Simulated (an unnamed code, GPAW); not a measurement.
# tolane-4,4'-dithiol between two Pd chains: relaxation, then transmission at several levels

Aim: the conductance of tolane-4,4'-dithiol between two Pd chains after relaxation, and whether geometry, basis or functional moves it most.

Method: unnamed-code plane waves; relaxation of the junction with the lead ends held; PAW set soft_1, in the first sound run; inputs show where later runs differ, in GPAW 26.7.0 and the unnamed code.

## Step 1: The structure

The cell holds 40 atoms: 16 Pd, 2 S, 8 H and 14 C. Its edges and angles: a = 12.469 Å, b = 13.733 Å, c = 52.754 Å, α = 90.0°, β = 90.0°, γ = 90.0°. Regions: left lead, 8 atoms (8 Pd); channel, 24 atoms (2 S, 8 H and 14 C); right lead, 8 atoms (8 Pd). Vacuum lies along a and b. The structure is stacked along c, and the current runs across the ab planes.

## Step 2: Relaxing the atoms

Transmission follows bond lengths closely, so the atoms between the held lead ends are relaxed first, from a slightly shaken start that lets symmetry break.

Input file input.yaml:

```yaml
crystal:
  lattice:
    - [12.4688984771, 0.0, 0.0]
    - [0.0, 13.7330482182, 0.0]
    - [0.0, 0.0, 52.7538591234]
  atoms:
    - { symbol: Pd, position: [0.5, 0.5, 0.023694949] }
    - { symbol: Pd, position: [0.5, 0.5, 0.0710848469] }
    - { symbol: Pd, position: [0.5, 0.5, 0.1184747449] }
    - { symbol: Pd, position: [0.5, 0.5, 0.1658646428] }
    - { symbol: Pd, position: [0.5, 0.5, 0.2132545407] }
    - { symbol: Pd, position: [0.5, 0.5, 0.2606444387] }
    - { symbol: Pd, position: [0.4972521415, 0.4976640221, 0.3076037004] }
    - { symbol: Pd, position: [0.501849381, 0.4977326182, 0.3548407495] }
    - { symbol: S, position: [0.3922875474, 0.3870522337, 0.3769701351] }
    - { symbol: H, position: [0.5920416297, 0.4134683375, 0.4053136486] }
    - { symbol: C, position: [0.4249290063, 0.3848280118, 0.4098813083] }
    - { symbol: C, position: [0.5258153312, 0.4024981208, 0.4186136033] }
    - { symbol: H, position: [0.2616753306, 0.3576541921, 0.4228394095] }
    - { symbol: C, position: [0.344089407, 0.3708536604, 0.4282172995] }
    - { symbol: C, position: [0.5511495938, 0.401833556, 0.4444769111] }
    - { symbol: H, position: [0.6380755433, 0.4145571607, 0.4505515006] }
    - { symbol: C, position: [0.3665476132, 0.3729778147, 0.4534763086] }
    - { symbol: C, position: [0.4652274049, 0.386992204, 0.462949797] }
    - { symbol: H, position: [0.3001957599, 0.3606570929, 0.4679225957] }
    - { symbol: C, position: [0.496403686, 0.3870862537, 0.4886748898] }
    - { symbol: C, position: [0.518733387, 0.3907340713, 0.5097220303] }
    - { symbol: C, position: [0.5418705676, 0.3944838487, 0.5374977187] }
    - { symbol: H, position: [0.5787017461, 0.2347942754, 0.5393080786] }
    - { symbol: H, position: [0.5073642255, 0.5424561071, 0.5426047415] }
    - { symbol: C, position: [0.5715353919, 0.3058500802, 0.5503362995] }
    - { symbol: C, position: [0.5259223196, 0.477400981, 0.5505070806] }
    - { symbol: C, position: [0.5927090321, 0.3052867093, 0.5751168168] }
    - { symbol: C, position: [0.5549343793, 0.4745583233, 0.5770724821] }
    - { symbol: H, position: [0.6203848828, 0.2359601013, 0.585042863] }
    - { symbol: H, position: [0.5451573896, 0.5463454419, 0.5867013984] }
    - { symbol: C, position: [0.5831660749, 0.3880391874, 0.589734949] }
    - { symbol: S, position: [0.6140093587, 0.3907071159, 0.6226601913] }
    - { symbol: Pd, position: [0.5021595655, 0.5012276687, 0.6444392989] }
    - { symbol: Pd, position: [0.503486314, 0.5018871649, 0.6918715899] }
    - { symbol: Pd, position: [0.5, 0.5, 0.7393555613] }
    - { symbol: Pd, position: [0.5, 0.5, 0.7867454593] }
    - { symbol: Pd, position: [0.5, 0.5, 0.8341353572] }
    - { symbol: Pd, position: [0.5, 0.5, 0.8815252551] }
    - { symbol: Pd, position: [0.5, 0.5, 0.9289151531] }
    - { symbol: Pd, position: [0.5, 0.5, 0.976305051] }
kpoints:
  mp_grid: { grid: [1, 1, 2] }
hamiltonian:
  xc: pbe
  pseudopotentials: { kind: paw, paw: { folder: soft_1 } }
scf:
  occupations: { method: fermi_dirac, width: 0.1 }
relax:
  f_tol: 0.03
  max_steps: 80
  constraints: [{ sites: [0, 1, 2, 3, 4, 5, 34, 35, 36, 37, 38, 39] }]
```

On the command line:

```console
> dft run input.yaml --threads 4 --pin off --max-ram 8192MiB --backend cpu --events-out ev --progress --plain --runs-dir out
```

Numbers of over 12 decimals in the logs are rounded to 6 here.

The program printed:

```text
projector tables: rebuilt, as memory chose (as under --projector-tables rebuilt)
Engine: dft, aarch64-unknown-linux-gnu
Pseudopotentials: kind: paw
Pseudopotential: Pd, paw, valence charge 18, recommended cutoff 420 eV (normal), soft_1/Pd.paw
Pseudopotential: S, paw, valence charge 6, recommended cutoff 420 eV (normal), soft_1/S.paw
Pseudopotential: H, paw, valence charge 1, recommended cutoff 420 eV (normal), soft_1/H.paw
Pseudopotential: C, paw, valence charge 4, recommended cutoff 420 eV (normal), soft_1/C.paw
Functional definition: PBE
  parameter kappa = 0.804
  parameter beta = 0.066725
  exchange = pbe_x(kappa = kappa, mu = beta*pi^2/3)
  correlation = pbe_c(beta = beta)
Crystal: 40 atoms, lattice volume = 9033.359 Å³
Basis set: ecut = 420 eV, 176457 PW (Γ), exchange–correlation on 180×192×720 points (8 copies of the dense FFT grid, shifted against one another)
Bands: 222, of which v1, the nominal top of the filled ones, is band 182 counted from 1 (181 counted from 0)
Symmetry: 1 space group operations
Space group: P1 (ITA 1), of the structure as read, at distance tolerance 2.1e-4 Å
k-points: 2
Non-local potential: Pd, projectors of the file, l = 0: 2, l = 1: 2, l = 2: 2, l = 3: 1
Non-local potential: S, projectors of the file, l = 0: 2, l = 1: 2, l = 2: 1
Non-local potential: H, projectors of the file, l = 0: 2, l = 1: 1
Non-local potential: C, projectors of the file, l = 0: 2, l = 1: 2, l = 2: 1
PAW form: soft (Blöchl's): semilocal exchange-correlation on the pseudo side does not see the compensation charge
PAW one-centre angular grid: Pd, 590 points (default); XC on 64 Gauss nodes
PAW one-centre angular grid: S, 110 points (default); XC on 64 Gauss nodes
PAW one-centre angular grid: H, 110 points (default); XC on 64 Gauss nodes
PAW one-centre angular grid: C, 110 points (default); XC on 64 Gauss nodes
Initial density: superposition of atomic densities (neutral atoms: chi_scale 0, normalization atom)
Initial wavefunctions: pseudopotential atomic-orbital guess
Functional: x = pbe(κ = 0.804, μ = 0.219515), c = pbe(β = 0.066725)
SCF iter   1: F=—  HF=-117022.701929 eV  |F-HF|=—  |Δ(HF+E_count)|=         —  Δρ=4.57e-2  dr2=6.62e2  ethr=3.10e-3  ⟨swp⟩=19.5  Hψ=3092  notcnv=0  defer=7
preconditioner: auto → LDOS  [metal: Δε(μ)=0.042 eV  Ē_g=4.790 eV  σ=0.100 eV  W_gap=0.10  n_scr=638 (ndim 8)  ℏωp=5.7 eV  f_vac=0.861  D(μ)=34.88/eV (n_scr^D=94)  β→1.0]
SCF iter   2: F=—  HF=-117043.052459 eV  |F-HF|=—  |Δ(HF+E_count)|=    2.04e1  Δρ=5.00e-2  dr2=1.48e3  ethr=3.10e-3  ⟨swp⟩=31.5  Hψ=3737  notcnv=0  defer=2
SCF iter   3: F=—  HF=-116979.489593 eV  |F-HF|=—  |Δ(HF+E_count)|=    6.36e1  Δρ=2.80e-2  dr2=1.04e2  ethr=3.10e-3  ⟨swp⟩=14.5  Hψ=2191  notcnv=0  defer=24
SCF iter   4: F=—  HF=-116968.913236 eV  |F-HF|=—  |Δ(HF+E_count)|=    1.06e1  Δρ=8.94e-3  dr2=2.38e1  ethr=3.10e-3  ⟨swp⟩=6.0  Hψ=882  notcnv=0  defer=46
SCF iter   5: F=—  HF=-116967.972910 eV  |F-HF|=—  |Δ(HF+E_count)|=   9.40e-1  Δρ=4.07e-3  dr2=6.48e0  ethr=3.10e-3  ⟨swp⟩=5.0  Hψ=781  notcnv=0  defer=31
SCF iter   6: F=—  HF=-116967.753247 eV  |F-HF|=—  |Δ(HF+E_count)|=   2.20e-1  Δρ=2.08e-3  dr2=1.04e0  ethr=1.78e-3  ⟨swp⟩=2.5  Hψ=465  notcnv=0  defer=31
SCF iter   7: F=—  HF=-116967.714969 eV  |F-HF|=—  |Δ(HF+E_count)|=   3.83e-2  Δρ=1.74e-3  dr2=7.09e-1  ethr=2.86e-4  ⟨swp⟩=2.0  Hψ=698  notcnv=0  defer=31
SCF iter   8: F=—  HF=-116967.668573 eV  |F-HF|=—  |Δ(HF+E_count)|=   4.64e-2  Δρ=8.28e-4  dr2=2.54e-1  ethr=1.95e-4  ⟨swp⟩=2.0  Hψ=553  notcnv=0  defer=32
SCF iter   9: F=—  HF=-116967.653350 eV  |F-HF|=—  |Δ(HF+E_count)|=   1.52e-2  Δρ=4.26e-4  dr2=4.82e-2  ethr=6.98e-5  ⟨swp⟩=2.0  Hψ=456  notcnv=0  defer=32
SCF iter  10: F=—  HF=-116967.652888 eV  |F-HF|=—  |Δ(HF+E_count)|=   4.62e-4  Δρ=1.96e-4  dr2=7.18e-3  ethr=1.32e-5  ⟨swp⟩=2.5  Hψ=566  notcnv=0  defer=32
SCF iter  11: F=—  HF=-116967.653953 eV  |F-HF|=—  |Δ(HF+E_count)|=   1.07e-3  Δρ=1.15e-4  dr2=3.04e-3  ethr=1.97e-6  ⟨swp⟩=2.0  Hψ=625  notcnv=0  defer=34
SCF iter  12: F=—  HF=-116967.654067 eV  |F-HF|=—  |Δ(HF+E_count)|=   1.14e-4  Δρ=6.90e-5  dr2=9.77e-4  ethr=8.35e-7  ⟨swp⟩=2.0  Hψ=491  notcnv=0  defer=34
SCF iter  13: F=—  HF=-116967.654180 eV  |F-HF|=—  |Δ(HF+E_count)|=   1.13e-4  Δρ=3.94e-5  dr2=3.28e-4  ethr=2.68e-7  ⟨swp⟩=2.0  Hψ=466  notcnv=0  defer=34
SCF iter  14: F=—  HF=-116967.654248 eV  |F-HF|=—  |Δ(HF+E_count)|=   6.73e-5  Δρ=1.86e-5  dr2=6.20e-5  ethr=9.01e-8  ⟨swp⟩=2.0  Hψ=569  notcnv=0  defer=34
SCF iter  15: F=-116967.654271 eV  HF=-116967.654267 eV  |F-HF|=3.75e-6  |Δ(HF+E_count)|=   1.95e-5  Δρ=9.12e-6  dr2=1.56e-5  ethr=6.18e-9  ⟨swp⟩=4.5  Hψ=1339  notcnv=0
SCF 1 converged in 15 iterations: F = -116967.654271 eV  dr2 = 1.56e-5
  greatest PAW one-centre occupation: 1.000 electrons in one spin orbital (limit 2), on the Pd atom at site 33 (counted from 0), in its partial waves of l = 0
relax step   1: F+E_penalty+E_count = -116967.65427098 eV  Δ(F+E_penalty+E_count) = +0.000e0 eV  max|allowed force component| = 1.025e1 eV/Å  Δτ_max = 0.0000 Å  (15 SCF iters, dr2 threshold 2.25e-5 eV, accepted)
Initial density: handed on by an earlier stage of this run
Initial wavefunctions: those handed on with the density
iter 1 solved again at ethr=1.10e-3 eV; its pass at ethr=3.10e-3 eV (dr2=3.99e0 eV) is discarded
SCF iter   1: F=—  HF=-116969.477133 eV  |F-HF|=—  |Δ(HF+E_count)|=         —  Δρ=5.85e-3  dr2=3.96e0  ethr=1.10e-3  ⟨swp⟩=1.0  Hψ=1609  notcnv=0  defer=41
preconditioner: auto → LDOS  [metal: Δε(μ)=0.031 eV  Ē_g=6.019 eV  σ=0.100 eV  W_gap=0.08  n_scr=638 (ndim 8)  ℏωp=6.0 eV  f_vac=0.862  D(μ)=55.59/eV (n_scr^D=168)  β→1.0]
SCF iter   2: F=—  HF=-116969.170071 eV  |F-HF|=—  |Δ(HF+E_count)|=   3.07e-1  Δρ=2.15e-3  dr2=6.41e-1  ethr=1.09e-3  ⟨swp⟩=4.5  Hψ=684  notcnv=0  defer=41
SCF iter   3: F=—  HF=-116969.020983 eV  |F-HF|=—  |Δ(HF+E_count)|=   1.49e-1  Δρ=8.13e-4  dr2=1.03e-1  ethr=1.76e-4  ⟨swp⟩=4.0  Hψ=920  notcnv=0  defer=41
SCF iter   4: F=—  HF=-116969.003923 eV  |F-HF|=—  |Δ(HF+E_count)|=   1.71e-2  Δρ=2.61e-4  dr2=1.30e-2  ethr=2.83e-5  ⟨swp⟩=3.0  Hψ=907  notcnv=0  defer=34
SCF iter   5: F=—  HF=-116969.003655 eV  |F-HF|=—  |Δ(HF+E_count)|=   2.68e-4  Δρ=1.18e-4  dr2=3.60e-3  ethr=3.56e-6  ⟨swp⟩=2.0  Hψ=576  notcnv=0  defer=34
SCF iter   6: F=—  HF=-116969.004059 eV  |F-HF|=—  |Δ(HF+E_count)|=   4.04e-4  Δρ=6.95e-5  dr2=1.08e-3  ethr=9.88e-7  ⟨swp⟩=2.0  Hψ=412  notcnv=0  defer=34
SCF iter   7: F=—  HF=-116969.004171 eV  |F-HF|=—  |Δ(HF+E_count)|=   1.12e-4  Δρ=3.50e-5  dr2=2.39e-4  ethr=2.98e-7  ⟨swp⟩=2.0  Hψ=515  notcnv=0  defer=34
[...]
preconditioner: auto → LDOS  [metal: Δε(μ)=0.021 eV  Ē_g=5.978 eV  σ=0.100 eV  W_gap=0.05  n_scr=638 (ndim 8)  ℏωp=6.0 eV  f_vac=0.862  D(μ)=54.42/eV (n_scr^D=156)  β→1.0]
SCF iter   2: F=—  HF=-116969.887791 eV  |F-HF|=—  |Δ(HF+E_count)|=   1.17e-1  Δρ=1.59e-3  dr2=3.75e-1  ethr=2.20e-4  ⟨swp⟩=3.0  Hψ=987  notcnv=0  defer=34
SCF iter   3: F=—  HF=-116969.767610 eV  |F-HF|=—  |Δ(HF+E_count)|=   1.20e-1  Δρ=2.22e-4  dr2=3.53e-3  ethr=1.03e-4  ⟨swp⟩=3.0  Hψ=688  notcnv=0  defer=34
SCF iter   4: F=—  HF=-116969.767400 eV  |F-HF|=—  |Δ(HF+E_count)|=   2.10e-4  Δρ=8.99e-5  dr2=9.05e-4  ethr=9.71e-7  ⟨swp⟩=3.0  Hψ=928  notcnv=0  defer=34
SCF iter   5: F=—  HF=-116969.767307 eV  |F-HF|=—  |Δ(HF+E_count)|=   9.33e-5  Δρ=2.53e-5  dr2=1.05e-4  ethr=2.49e-7  ⟨swp⟩=3.0  Hψ=712  notcnv=0  defer=34
SCF iter   6: F=—  HF=-116969.767358 eV  |F-HF|=—  |Δ(HF+E_count)|=   5.15e-5  Δρ=1.82e-5  dr2=4.22e-5  ethr=2.89e-8  ⟨swp⟩=2.0  Hψ=614  notcnv=0  defer=34
SCF iter   7: F=—  HF=-116969.767708 eV  |F-HF|=—  |Δ(HF+E_count)|=   3.50e-4  Δρ=8.03e-6  dr2=1.13e-5  ethr=1.16e-8  ⟨swp⟩=2.0  Hψ=659  notcnv=0  defer=33
SCF iter   8: F=—  HF=-116969.767716 eV  |F-HF|=—  |Δ(HF+E_count)|=   7.48e-6  Δρ=4.01e-6  dr2=2.76e-6  ethr=3.12e-9  ⟨swp⟩=2.0  Hψ=619  notcnv=0  defer=33
SCF iter   9: F=—  HF=-116969.767718 eV  |F-HF|=—  |Δ(HF+E_count)|=   2.31e-6  Δρ=1.78e-6  dr2=5.41e-7  ethr=7.59e-10  ⟨swp⟩=2.0  Hψ=607  notcnv=0  defer=33
SCF iter  10: F=—  HF=-116969.767719 eV  |F-HF|=—  |Δ(HF+E_count)|=   1.18e-6  Δρ=9.47e-7  dr2=1.30e-7  ethr=1.49e-10  ⟨swp⟩=2.0  Hψ=634  notcnv=0  defer=33
SCF iter  11: F=-116969.767720 eV  HF=-116969.767720 eV  |F-HF|=1.23e-7  |Δ(HF+E_count)|=   2.06e-7  Δρ=4.71e-7  dr2=4.12e-8  ethr=2.75e-11  ⟨swp⟩=4.0  Hψ=1389  notcnv=0
SCF 31 converged in 11 iterations: F = -116969.767720 eV  dr2 = 4.12e-8
relax step  31: F+E_penalty+E_count = -116969.76771973 eV  Δ(F+E_penalty+E_count) = -7.414e-4 eV  max|allowed force component| = 2.213e-2 eV/Å  Δτ_max = 0.0877 Å  (11 SCF iters, accepted)
SCF converged after 11 iterations
Free energy (F): -116969.767720 eV
Harris-Foulkes:  -116969.767720 eV  (|F-HF|=1.23e-7)
Internal energy: -116968.055298 eV  (E = F + TS)
E sigma→0 (E₀):  -116968.911509 eV
Entropy (-TS):   -1.712421 eV (-42.811 meV/atom)
Fermi energy:    -4.250392 eV
--- Per-component energies (eV) ---
  E_band       = -9694.083930
  E_kinetic    = 8746.672052
  E_local      = -139835.911416  (includes V_loc(G=0)·N_el)
  E_nonlocal   = 6377.118636
  E_hartree    = 62919.553032
  E_xc         = -3066.305469
  E_vxc        = -3788.019986  (∫ρ·V_xc dr)
  E_paw        = -63639.009783  (= ΣΔE_a)
  E_vpaw       = -7033.043367  (= ΣTr[D̂ρ^β])
  E_aug_tail   = -0.004685  (compensation charges beyond the density's cutoff)
  E_ewald      = 11529.832334
  E_smearing   = -1.712421  (= −TS)
  E_closure    = 0.000000  (closes the sum)
  Σ components = -116969.767720   (vs F -116969.767720, Δ=0.00e0)
--- Forces (eV/Å), atoms counted from 1 ---
  atom   1  Pd    -0.00091821     0.00034416    -0.00740293
  atom   2  Pd    -0.00258344     0.00065296     0.00637904
  atom   3  Pd    -0.00422044     0.00060200    -0.00635204
  atom   4  Pd    -0.01296132     0.00063157     0.01798194
  atom   5  Pd    -0.01591966    -0.00024424     0.08799987
  atom   6  Pd     0.03283752    -0.00831393    -0.07531833
  atom   7  Pd     0.00986835    -0.00210467    -0.02122167
  atom   8  Pd     0.01199527    -0.00333834    -0.01367673
  atom   9  S     -0.00847509     0.00687108     0.00819779
  atom  10  H     -0.00424667     0.00537123     0.00433070
  atom  11  C     -0.00379964    -0.02212894     0.01101304
  atom  12  C      0.00594350     0.00195055    -0.00923276
  atom  13  H      0.00750781     0.00033574     0.00279225
  atom  14  C      0.00024518     0.01502454    -0.00294049
  atom  15  C      0.00276847    -0.00666636     0.00360862
  atom  16  H     -0.00658383    -0.00026564    -0.00400663
  atom  17  C     -0.00179160     0.00059269     0.00625547
  atom  18  C      0.00246896     0.01354313    -0.00301699
  atom  19  H      0.00308592    -0.00423046    -0.00255885
  atom  20  C     -0.00468323    -0.00097440    -0.00122100
  atom  21  C      0.00039553    -0.00260818     0.00505878
  atom  22  C     -0.00802946    -0.00218110    -0.00671335
  atom  23  H     -0.00300122     0.00048031     0.00347368
  atom  24  H     -0.00324493    -0.00079158    -0.00045027
  atom  25  C      0.00870772     0.00200487    -0.00051234
  atom  26  C      0.00455841     0.00466185     0.00172243
  atom  27  C      0.01406529    -0.00130905     0.00332342
  atom  28  C     -0.00139960     0.00251699    -0.00460035
  atom  29  H     -0.00723537     0.00277995    -0.00355922
  atom  30  H     -0.00262924    -0.00063343     0.00123884
  atom  31  C     -0.00452552    -0.00342105    -0.00068208
  atom  32  S      0.00732319    -0.00212853    -0.01070350
  atom  33  Pd    -0.00769254     0.00445382     0.00723215
  atom  34  Pd    -0.00389933     0.00167045     0.01025364
  atom  35  Pd    -0.03030027     0.02248862     0.09346865
  atom  36  Pd     0.01062174    -0.01157423    -0.08904261
  atom  37  Pd     0.00928163    -0.00928603    -0.01981595
  atom  38  Pd     0.00340329    -0.00288095     0.00802888
  atom  39  Pd     0.00214631    -0.00146079    -0.00669651
  atom  40  Pd     0.00087212    -0.00046508     0.00736851
  max |Σ_I F_I| component: 4.44e-5 eV/Å
--- Relaxed structure (31 steps of the walk, 31 accepted, 0 SCFs on fresh bases) ---
  F+E_penalty+E_count = -116969.76771973 eV   max|allowed force component| = 2.213e-2 eV/Å
  atoms:
    - { symbol: Pd, position: [0.5, 0.500000, 0.023695] }
    - { symbol: Pd, position: [0.5, 0.500000, 0.0710848469] }
    - { symbol: Pd, position: [0.5, 0.500000, 0.118475] }
    - { symbol: Pd, position: [0.5, 0.500000, 0.165865] }
    - { symbol: Pd, position: [0.5, 0.500000, 0.213255] }
    - { symbol: Pd, position: [0.5, 0.500000, 0.2606444387] }
    - { symbol: Pd, position: [0.435363, 0.505578, 0.305646] }
    - { symbol: Pd, position: [0.526790, 0.482728, 0.349240] }
    - { symbol: S, position: [0.401234, 0.522423, 0.376835] }
    - { symbol: H, position: [0.596596, 0.449300, 0.405321] }
    - { symbol: C, position: [0.436008, 0.508836, 0.408676] }
    - { symbol: C, position: [0.534015, 0.472307, 0.418471] }
    - { symbol: H, position: [0.280107, 0.565635, 0.419451] }
    - { symbol: C, position: [0.356294, 0.537515, 0.426490] }
    - { symbol: C, position: [0.551282, 0.465315, 0.444348] }
    - { symbol: H, position: [0.627414, 0.437015, 0.451344] }
    - { symbol: C, position: [0.373575, 0.530774, 0.452287] }
    - { symbol: C, position: [0.471846, 0.494367, 0.462210] }
    - { symbol: H, position: [0.311018, 0.553682, 0.465428] }
    - { symbol: C, position: [0.488627, 0.488020, 0.488570] }
    - { symbol: C, position: [0.500674, 0.483482, 0.511750] }
    - { symbol: C, position: [0.517262, 0.477116, 0.538119] }
    - { symbol: H, position: [0.674676, 0.410686, 0.534973] }
    - { symbol: H, position: [0.364872, 0.541289, 0.548909] }
    - { symbol: C, position: [0.613572, 0.436834, 0.548084] }
    - { symbol: C, position: [0.439557, 0.510137, 0.555939] }
    - { symbol: C, position: [0.630739, 0.430350, 0.573892] }
    - { symbol: C, position: [0.456919, 0.503824, 0.581826] }
    - { symbol: H, position: [0.705367, 0.399101, 0.580971] }
    - { symbol: H, position: [0.395751, 0.529958, 0.594942] }
    - { symbol: C, position: [0.553171, 0.463830, 0.591663] }
    - { symbol: S, position: [0.587865, 0.450835, 0.623531] }
    - { symbol: Pd, position: [0.470135, 0.508010, 0.650986] }
    - { symbol: Pd, position: [0.548824, 0.459655, 0.694513] }
    - { symbol: Pd, position: [0.5, 0.500000, 0.739356] }
    - { symbol: Pd, position: [0.5, 0.500000, 0.786745] }
    - { symbol: Pd, position: [0.5, 0.500000, 0.834135] }
    - { symbol: Pd, position: [0.5, 0.500000, 0.881525] }
    - { symbol: Pd, position: [0.5, 0.500000, 0.928915] }
    - { symbol: Pd, position: [0.5, 0.500000, 0.976305] }
```

It took 49 min on 4 threads of Arm Neoverse V1, shared host; peak memory 7.5 GiB; 3.1 h of CPU time.

Relaxation path (22 of 31):

```tsv
step	energy less that of the first step (eV)	largest force component (eV/Å)
1	0.0000	10.2516
2	-1.3499	2.5326
4	-1.6885	0.4040
5	-1.7556	0.1503
7	-1.8501	0.0595
8	-1.8723	0.1177
10	-1.8909	0.0957
11	-1.9016	0.1235
12	-1.9109	0.2067
14	-1.9478	0.2573
15	-1.9791	0.1786
17	-2.0292	0.1916
18	-2.0510	0.1470
20	-2.0841	0.1139
21	-2.0907	0.1334
22	-2.0951	0.1046
24	-2.1047	0.0401
25	-2.1067	0.0471
27	-2.1106	0.0290
28	-2.1106	0.0292
30	-2.1127	0.0180
31	-2.1134	0.0221
```

The atoms that moved most (Å):

```tsv
atom	dx	dy	dz	length
H13	0.230	2.856	-0.179	2.871
H23	1.197	2.416	-0.229	2.705
H19	0.135	2.651	-0.132	2.658
H29	1.060	2.240	-0.215	2.488
C14	0.152	2.289	-0.091	2.296
C17	0.088	2.167	-0.063	2.170
H30	-1.863	-0.225	0.435	1.926
C25	0.524	1.799	-0.119	1.877
```

This step gave:

```yaml
free_energy: -116969.7677 eV
smearing_term_ts: 1.712 eV
symmetry_operations: 1
```

The relaxation lowered the energy of the cell by 2.11 eV.

(Continued in part 2 of 3.)

[Logs are printed without paths, hosts, clocks, repeated set-up lines and the standing remarks that a program may print on its own settings, such as how far it seeks lower states.]

[Hosts, paths, dates, database ids (printed as entryN), source tags and the programs' standing remarks are cut or masked in the printed files.]
